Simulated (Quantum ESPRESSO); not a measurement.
# 1T-SnS2, layer by layer, part 5 of 7

Wanted: polarisability and band edges of 1T-SnS2, layer by layer.

Quantum ESPRESSO 7.5; plane-wave DFT, PBE, GBRV ultrasoft pseudopotentials.

So far. Step 7 (Potential by pp.x, 1 layer): The slope in the vacuum is 0.100 eV/Å for an applied 0.10 V/Å, as it should be. Step 8 (Band structure, 1 layer: no field): Along this path the valence top lies between Γ and M and the conduction bottom at M.

## (10) Relaxing cell and ions, 2 layers

Level of this step: plane-wave DFT, PBE-D3(BJ), GBRV ultrasoft pseudopotentials (Quantum ESPRESSO 7.5).

System of this step: 1T-SnS2, 2 layers, AA stacking. The cell holds 6 atoms: 4 S and 2 Sn. Cell: a = 3.700 Å, b = 3.700 Å, c = 23.930 Å, α = 90.0°, β = 90.0°, γ = 120.0°. It derives from SnS2. Vacuum lies along c.

Contents of n2.relax.in:

```
&control
  prefix = 'n2.relax'
  outdir = './out'
  pseudo_dir = './pseudo'
  nstep = 50
  forc_conv_thr = 0.0004
  calculation = 'vc-relax'
  etot_conv_thr = 1e-06
/
&system
  ibrav = 0
  nat = 6
  ntyp = 2
  ecutwfc = 50
  ecutrho = 250
  vdw_corr = 'grimme-d3'
  dftd3_version = 4
  occupations = 'smearing'
  smearing = 'fd'
  degauss = 0.004
/
&electrons
  conv_thr = 1e-09
  mixing_beta = 0.4
  electron_maxstep = 120
  mixing_mode = 'plain'
/
&ions
/
&cell
  cell_dofree = '2Dxy'
  press_conv_thr = 0.3
/
ATOMIC_SPECIES
  S   32.0600  s_pbe_v1.4.uspp.F.UPF
  Sn  118.7100  sn_pbe_v1.4.uspp.F.UPF
CELL_PARAMETERS angstrom
  3.70000000000000 0.00000000000000 0.00000000000000
  -1.85000000000000 3.20429399400242 0.00000000000000
  0.00000000000000 0.00000000000000 23.93033368530590
ATOMIC_POSITIONS crystal
  S   0.666666666667 0.333333333333 0.355197721510
  Sn  0.000000000000 0.000000000000 0.393123787785
  S   0.333333333333 0.666666666667 0.431049854060
  S   0.666666666667 0.333333333333 0.568950145940
  Sn  0.000000000000 0.000000000000 0.606876212215
  S   0.333333333333 0.666666666667 0.644802278490
K_POINTS automatic
  12 12 1 0 0 0
```

Command:

```sh
> OMP_NUM_THREADS=1 mpirun -n 4 pw.x -nk 4 -in n2.relax.in > n2.relax.out
```

The program printed:

```text
[banner, memory and clock lines left out]
Program PWSCF v.7.5 starts

          URL

     Message from routine setup:
     using ibrav=0 with symmetry is DISCOURAGED, use correct ibrav instead

     G-vector sticks info

     bravais-lattice index     =            0
     lattice parameter (alat)  =       6.9920  a.u.
     unit-cell volume          =    1914.6061 (a.u.)^3
     number of atoms/cell      =            6
     number of atomic types    =            2
     number of electrons       =        52.00
     number of Kohn-Sham states=           31
     kinetic-energy cutoff     =      50.0000  Ry
     charge density cutoff     =     250.0000  Ry
     scf convergence threshold =      1.0E-09
     mixing beta               =       0.4000
     number of iterations used =            8  plain     mixing
     energy convergence thresh.=      1.0E-06
     force convergence thresh. =      4.0E-04
     press convergence thresh. =      3.0E-01
     Exchange-correlation=  SLA  PW   PBX  PBC
                           (   1   4   3   4   0   0   0)
     nstep                     =           50

     celldm(1)=   6.991987  celldm(2)=   0.000000  celldm(3)=   0.000000
     celldm(4)=   0.000000  celldm(5)=   0.000000  celldm(6)=   0.000000

     crystal axes: (cart. coord. in units of alat)
               a(1) = (   1.000000   0.000000   0.000000 )
               a(2) = (  -0.500000   0.866025   0.000000 )
               a(3) = (   0.000000   0.000000   6.467658 )

     reciprocal axes: (cart. coord. in units 2 pi/alat)
               b(1) = (  1.000000  0.577350 -0.000000 )
               b(2) = (  0.000000  1.154701  0.000000 )
               b(3) = (  0.000000 -0.000000  0.154615 )

     PseudoPot. # 1 for S  read from file:
     ./pseudo/s_pbe_v1.4.uspp.F.UPF
     Pseudo is Ultrasoft + core correction, Zval =  6.0
     Generated by new atomic code, or converted to UPF format
     Using radial grid of  907 points,  6 beta functions with:
                l(1) =   0
                l(2) =   0
                l(3) =   1
                l(4) =   1
                l(5) =   2
                l(6) =   2
     Q(r) pseudized with  8 coefficients,  rinner =    1.300   1.300   1.300
                                                       1.300   1.300

     PseudoPot. # 2 for Sn read from file:
     ./pseudo/sn_pbe_v1.4.uspp.F.UPF
     Pseudo is Ultrasoft + core correction, Zval = 14.0
     Generated by new atomic code, or converted to UPF format
     Using radial grid of  891 points,  6 beta functions with:
                l(1) =   0
                l(2) =   0
                l(3) =   1
                l(4) =   1
                l(5) =   2
                l(6) =   2
     Q(r) pseudized with  8 coefficients,  rinner =    1.350   1.350   1.350
                                                       1.350   1.350

     atomic species   valence    mass     pseudopotential
     S                 6.00    32.06000     S ( 1.00)
     Sn               14.00   118.71000     Sn( 1.00)

     12 Sym. Ops., with inversion, found

   Cartesian axes

     site n.     atom                  positions (alat units)
         1        S      tau(   1) = (   0.5000000   0.2886751   2.2972973  )
         2        Sn     tau(   2) = (   0.0000000   0.0000000   2.5425901  )
         3        S      tau(   3) = (  -0.0000000   0.5773503   2.7878829  )
         4        S      tau(   4) = (   0.5000000   0.2886751   3.6797748  )
         5        Sn     tau(   5) = (   0.0000000   0.0000000   3.9250676  )
         6        S      tau(   6) = (  -0.0000000   0.5773503   4.1703605  )

     DFT-D3 Dispersion Correction (3-body terms):
       Reference C6 values for interpolation:

         atom   Coordination number   C6
         S          0.000           268.01
         S          0.995           261.99
         S          1.990           251.62
         Sn         0.000          1255.14
         Sn         0.951          1084.09
         Sn         1.950          1010.83
         Sn         2.926           818.29
         Sn         3.912           672.20

       Values used:

         atom   Coordination number  R0_AB[au]  C6      C8
         S          4.252            3.128    251.62  12327.25
         Sn         7.161            3.957    672.20  84369.06
         S          4.286            3.128    251.62  12327.25
         S          4.286            3.128    251.62  12327.25
         Sn         7.161            3.957    672.20  84369.06
         S          4.252            3.128    251.62  12327.25

         Molecular C6 ( Ry / a.u.^6 ) =     13276.96

     number of k points=    19  Fermi-Dirac smearing, width (Ry)=  0.0040
                       cart. coord. in units 2pi/alat
        k(    1) = (   0.0000000   0.0000000   0.0000000), wk =   0.0138889
        k(    2) = (   0.0000000   0.0962250   0.0000000), wk =   0.0833333
        k(    3) = (   0.0000000   0.1924501   0.0000000), wk =   0.0833333
        k(    4) = (   0.0000000   0.2886751   0.0000000), wk =   0.0833333
        k(    5) = (   0.0000000   0.3849002   0.0000000), wk =   0.0833333
        k(    6) = (   0.0000000   0.4811252   0.0000000), wk =   0.0833333
        k(    7) = (   0.0000000  -0.5773503   0.0000000), wk =   0.0416667
        k(    8) = (   0.0833333   0.1443376   0.0000000), wk =   0.0833333
        k(    9) = (   0.0833333   0.2405626   0.0000000), wk =   0.1666667
        k(   10) = (   0.0833333   0.3367877   0.0000000), wk =   0.1666667
        k(   11) = (   0.0833333   0.4330127   0.0000000), wk =   0.1666667
        k(   12) = (   0.0833333   0.5292377   0.0000000), wk =   0.1666667
        k(   13) = (   0.1666667   0.2886751   0.0000000), wk =   0.0833333
        k(   14) = (   0.1666667   0.3849002   0.0000000), wk =   0.1666667
        k(   15) = (   0.1666667   0.4811252   0.0000000), wk =   0.1666667
        k(   16) = (   0.1666667   0.5773503   0.0000000), wk =   0.0833333
        k(   17) = (   0.2500000   0.4330127   0.0000000), wk =   0.0833333
        k(   18) = (   0.2500000   0.5292377   0.0000000), wk =   0.1666667
        k(   19) = (   0.3333333   0.5773503   0.0000000), wk =   0.0277778

     Dense  grid:   128045 G-vectors     FFT dimensions: (  36,  36, 240)

     Smooth grid:    91571 G-vectors     FFT dimensions: (  32,  32, 216)

     Check: negative core charge=   -0.000001

     Initial potential from superposition of free atoms

     starting charge      49.9998, renormalised to      52.0000

     negative rho (up, down):  2.312E-04 0.000E+00
     Starting wfcs are   34 randomized atomic wfcs

[...]
-0.5324  -0.3667   2.6992   2.7928   4.5035   4.5088   4.9198

          k = 0.0845 0.2438 0.0000 ( 11420 PWs)   bands (ev):

   -21.1317 -21.1316 -21.0874 -21.0873 -21.0552 -21.0552 -21.0448 -21.0445
   -21.0327 -21.0325 -13.3244 -13.2271 -11.7722 -11.6054  -5.6627  -5.4328
    -3.0801  -2.7735  -2.4716  -2.2287  -1.5386  -1.2369  -1.1204  -0.7220
    -0.5780  -0.3503   2.5580   2.7430   4.7847   4.9383   5.4705

          k = 0.0845 0.3413 0.0000 ( 11412 PWs)   bands (ev):

   -21.1496 -21.1494 -21.0798 -21.0797 -21.0635 -21.0634 -21.0356 -21.0354
   -21.0210 -21.0208 -12.9065 -12.8144 -11.5438 -11.4071  -6.0526  -5.9430
    -3.8803  -3.5825  -2.8283  -2.4861  -2.0495  -1.8030  -1.1332  -0.7203
    -0.6748  -0.3970   2.1295   2.3782   4.8806   5.0458   5.9478

          k = 0.0845 0.4388 0.0000 ( 11426 PWs)   bands (ev):

   -21.1661 -21.1660 -21.0768 -21.0767 -21.0702 -21.0702 -21.0237 -21.0236
   -21.0109 -21.0107 -12.4222 -12.3408 -11.3783 -11.2881  -6.6319  -6.5376
    -4.4085  -4.1525  -2.9109  -2.6459  -2.4813  -2.1360  -1.1002  -0.7600
    -0.6879  -0.5423   1.7542   1.9462   4.8335   4.9283   5.8227

          k = 0.0845 0.5364 0.0000 ( 11442 PWs)   bands (ev):

   -21.1760 -21.1757 -21.0762 -21.0760 -21.0742 -21.0740 -21.0129 -21.0129
   -21.0076 -21.0075 -12.0059 -11.9416 -11.3614 -11.3208  -7.0230  -6.9497
    -4.7053  -4.4585  -2.8957  -2.8129  -2.5985  -2.2429  -1.0444  -0.8025
    -0.7575  -0.6328   1.5585   1.6716   4.7814   4.8107   5.7413

          k = 0.1689 0.2926 0.0000 ( 11412 PWs)   bands (ev):

   -21.1413 -21.1411 -21.0864 -21.0863 -21.0583 -21.0580 -21.0434 -21.0432
   -21.0206 -21.0205 -12.9716 -12.8785 -11.5719 -11.4291  -5.9307  -5.8495
    -3.5189  -3.3875  -3.1371  -2.8232  -1.7785  -1.5118  -1.2299  -1.1015
    -0.7593  -0.3556   2.5954   2.6056   5.2412   5.3506   5.7859

          k = 0.1689 0.3901 0.0000 ( 11417 PWs)   bands (ev):

   -21.1519 -21.1517 -21.0869 -21.0869 -21.0618 -21.0617 -21.0372 -21.0371
   -21.0106 -21.0104 -12.5243 -12.4398 -11.3869 -11.2823  -6.4250  -6.3805
    -4.1175  -3.9005  -3.3071  -3.0825  -2.2900  -2.0455  -1.4529  -1.1493
    -0.6370  -0.4756   2.3187   2.4634   5.1623   5.5663   5.7161

          k = 0.1689 0.4876 0.0000 ( 11452 PWs)   bands (ev):

   -21.1604 -21.1603 -21.0883 -21.0882 -21.0650 -21.0650 -21.0262 -21.0262
   -21.0077 -21.0074 -12.0636 -11.9952 -11.3095 -11.2545  -6.9080  -6.8662
    -4.4615  -4.2143  -3.4136  -3.2219  -2.6632  -2.4690  -1.3940  -1.0619
    -0.7135  -0.5930   2.0686   2.2216   5.1911   5.5846   5.7579

          k = 0.1689 0.5851 0.0000 ( 11478 PWs)   bands (ev):

   -21.1637 -21.1634 -21.0890 -21.0890 -21.0664 -21.0663 -21.0186 -21.0186
   -21.0099 -21.0097 -11.8071 -11.7538 -11.3418 -11.3184  -7.0986  -7.0745
    -4.5637  -4.3137  -3.4700  -3.3274  -2.7024  -2.6451  -1.2373  -1.0755
    -0.8381  -0.6171   1.9814   2.1018   5.2660   5.5025   5.9278

          k = 0.2534 0.4388 0.0000 ( 11442 PWs)   bands (ev):

   -21.1496 -21.1496 -21.0973 -21.0972 -21.0571 -21.0570 -21.0362 -21.0361
   -21.0076 -21.0074 -12.0889 -12.0189 -11.2869 -11.2249  -6.8364  -6.8247
    -4.2776  -4.1045  -3.5740  -3.4926  -2.7648  -2.5320  -1.6511  -1.1453
    -0.6698  -0.5643   2.2504   2.5426   5.1873   5.5838   6.1137

          k = 0.2534 0.5364 0.0000 ( 11475 PWs)   bands (ev):

   -21.1460 -21.1459 -21.1059 -21.1058 -21.0541 -21.0541 -21.0310 -21.0309
   -21.0109 -21.0107 -11.7098 -11.6632 -11.3065 -11.2881  -7.1381  -7.1139
    -4.2987  -4.0503  -3.8722  -3.6288  -3.1662  -2.9769  -1.4778  -1.0689
    -0.8427  -0.6058   2.1107   2.5149   5.3422   5.5994   6.0742

          k = 0.3378 0.5851 0.0000 ( 11460 PWs)   bands (ev):

   -21.1271 -21.1271 -21.1256 -21.1256 -21.0408 -21.0408 -21.0407 -21.0407
   -21.0132 -21.0132 -11.4651 -11.4651 -11.3892 -11.3892  -7.2455  -7.2007
    -4.0550  -4.0550  -3.7665  -3.7665  -3.5935  -3.3925  -1.2733  -1.2733
    -0.7222  -0.7222   2.0748   2.6096   5.4754   5.4754   6.2650

     the Fermi energy is     0.5378 ev

!    total energy              =    -415.16326847 Ry
     estimated scf accuracy    <          9.9E-11 Ry
     smearing contrib. (-TS)   =      -0.00000002 Ry
     internal energy E=F+TS    =    -415.16326846 Ry

     The total energy is F=E-TS. E is the sum of the following terms:
     one-electron contribution =   -2021.10784861 Ry
     hartree contribution      =    1027.96605997 Ry
     xc contribution           =    -119.94739622 Ry
     ewald contribution        =     698.04538370 Ry
     DFT-D3 Dispersion         =      -0.11946730 Ry

     convergence has been achieved in  14 iterations

     negative rho (up, down):  2.649E-04 0.000E+00

     Forces acting on atoms (cartesian axes, Ry/au):

     atom    1 type  1   force =     0.00000000    0.00000000   -0.00038624
     atom    2 type  2   force =     0.00000000    0.00000000   -0.00274161
     atom    3 type  1   force =     0.00000000    0.00000000    0.00303310
     atom    4 type  1   force =     0.00000000    0.00000000   -0.00303310
     atom    5 type  2   force =    -0.00000000   -0.00000000    0.00274161
     atom    6 type  1   force =     0.00000000    0.00000000    0.00038624

     Total force =     0.005808     Total SCF correction =     0.000034

     Computing stress (Cartesian axis) and pressure

     negative rho (up, down):  2.649E-04 0.000E+00
          total   stress  (Ry/bohr**3)                   (kbar)     P=       -0.97
   0.00000043   0.00000000   0.00000000            0.06        0.00        0.00
  -0.00000000   0.00000043   0.00000000           -0.00        0.06        0.00
   0.00000000   0.00000000  -0.00002056            0.00        0.00       -3.02

     Energy error            =      1.1E-03 Ry
     Gradient error          =      3.0E-03 Ry/Bohr
     Cell gradient error     =      6.3E-02 kbar

     number of scf cycles    =  18
     number of bfgs steps    =  17

     enthalpy           old  =    -415.1621894253 Ry
     enthalpy           new  =    -415.1632684736 Ry

     CASE: enthalpy          _new < enthalpy          _old

     new trust radius        =       0.0360298260 bohr
     new conv_thr            =            7.6E-11 Ry

     new unit-cell volume =   1862.25261 a.u.^3 (   275.95737 Ang^3 )
     density =      2.20031 g/cm^3

CELL_PARAMETERS (angstrom)
   3.649062503   0.000000000   0.000000000
  -1.824531252   3.160180828   0.000000000
   0.000000000   0.000000000  23.930333685

ATOMIC_POSITIONS (crystal)
S                0.6666666667        0.3333333333        0.3147058621
Sn              -0.0000000000        0.0000000000        0.3769480232
S                0.3333333333        0.6666666667        0.4389906554
S                0.6666666667        0.3333333333        0.5610093446
Sn               0.0000000000        0.0000000000        0.6230519768
S                0.3333333333        0.6666666667        0.6852941379

     XML data file
     NEW-OLD atomic charge density approx. for the potential
     New effective cutoffs (rho, wfc):  256.79   51.40

     Check: negative core charge=   -0.000002

     negative rho (up, down):  2.575E-04 0.000E+00

     per-process dynamical memory:   135.3 Mb

     Self-consistent Calculation

     iteration #  1     ecut=    50.00 Ry     beta= 0.40
     Davidson diagonalization with overlap
     c_bands:  1 eigenvalues not converged
     ethr =  1.00E-06,  avg # of iterations = 10.4

     negative rho (up, down):  2.603E-04 0.000E+00

     total energy              =    -415.16072856 Ry
     estimated scf accuracy    <       0.00530374 Ry

     iteration #  2     ecut=    50.00 Ry     beta= 0.40
     Davidson diagonalization with overlap
     ethr =  1.02E-05,  avg # of iterations =  4.9

     negative rho (up, down):  2.639E-04 0.000E+00

     total energy              =    -415.16063210 Ry
     estimated scf accuracy    <       0.02608015 Ry

     iteration #  3     ecut=    50.00 Ry     beta= 0.40
     Davidson diagonalization with overlap
     ethr =  1.02E-05,  avg # of iterations =  4.0

     negative rho (
```

Wall time 19 min (4 MPI ranks of Arm Neoverse V2, shared host); peak memory 1.1 GiB; 75 min of CPU time.

Step by step (22 of 23):

```csv
step,energy less that of the first step (eV),largest force (eV/Å),volume (Å³)
1,0.0000,6.1658,283.72
2,-4.0123,3.5101,303.54
3,-5.7521,1.6985,318.22
4,-6.2025,0.7833,323.23
5,-6.3635,0.2752,322.20
6,-6.5153,0.1638,316.16
7,-6.6635,0.4436,307.11
8,-6.8308,0.5942,293.78
9,-6.9232,0.3690,280.17
10,-6.9331,0.1868,281.53
11,-6.9379,0.1942,282.14
13,-6.9557,0.2256,282.60
14,-6.9740,0.2261,282.37
15,-6.9992,0.2407,281.73
16,-7.0296,0.2515,280.40
17,-7.0608,0.2088,278.43
18,-7.0754,0.0780,276.23
19,-7.0761,0.0274,275.96
20,-7.0761,0.0127,275.85
21,-7.0762,0.0043,275.82
22,-7.0762,0.0045,275.80
23,-7.0542,0.0045,275.80
```

```csv
cell as run,before,after,change
a (Å),3.700,3.648,-1.4 %
b (Å),3.700,3.648,-1.4 %
```

The atoms that moved most (Å, along periodic axes as changes of fractional coordinates times the final cell, across vacuum about the mean position):

```csv
atom,dx,dy,dz,length
S1,0.000,0.000,-0.965,0.965
S6,0.000,0.000,0.965,0.965
Sn5,0.000,0.000,0.383,0.383
Sn2,0.000,0.000,-0.383,0.383
S4,0.000,0.000,-0.197,0.197
S3,0.000,0.000,0.197,0.197
```

Final coordinates:

```xyz
6
Lattice="3.6480 0.0000 0.0000 -1.8240 3.1593 0.0000 0.0000 0.0000 23.9303" Properties=species:S:1:pos:R:3
S     1.8240    1.0531    7.5351
Sn    0.0000    0.0000    9.0243
S     0.0000    2.1062   10.5119
S     1.8240    1.0531   13.4185
Sn    0.0000    0.0000   14.9060
S     0.0000    2.1062   16.3952
```

 The last row is no step: it is a fresh SCF in the final cell with a new plane-wave basis, +22 meV from the row before, a sign that the cell is biased by the basis (Pulay stress).

Read from the output:

```
free energy  : -5648.5627 eV
Fermi energy : 0.5533 eV
```

(Part 5 of 7 ends here.)

[Logs are printed without paths, hosts, clocks, repeated set-up lines and the standing remarks that a program may print on its own settings, such as how far it seeks lower states.]

[Hosts, paths, dates, database ids (printed as entryN), source tags and the programs' standing remarks are cut or masked in the printed files.]

[Maps of the electrostatic potential energy from the unnamed code leave out the sawtooth potential of an applied field or a dipole correction, so their vacuum need not be flat; planar profiles and work functions include it.]
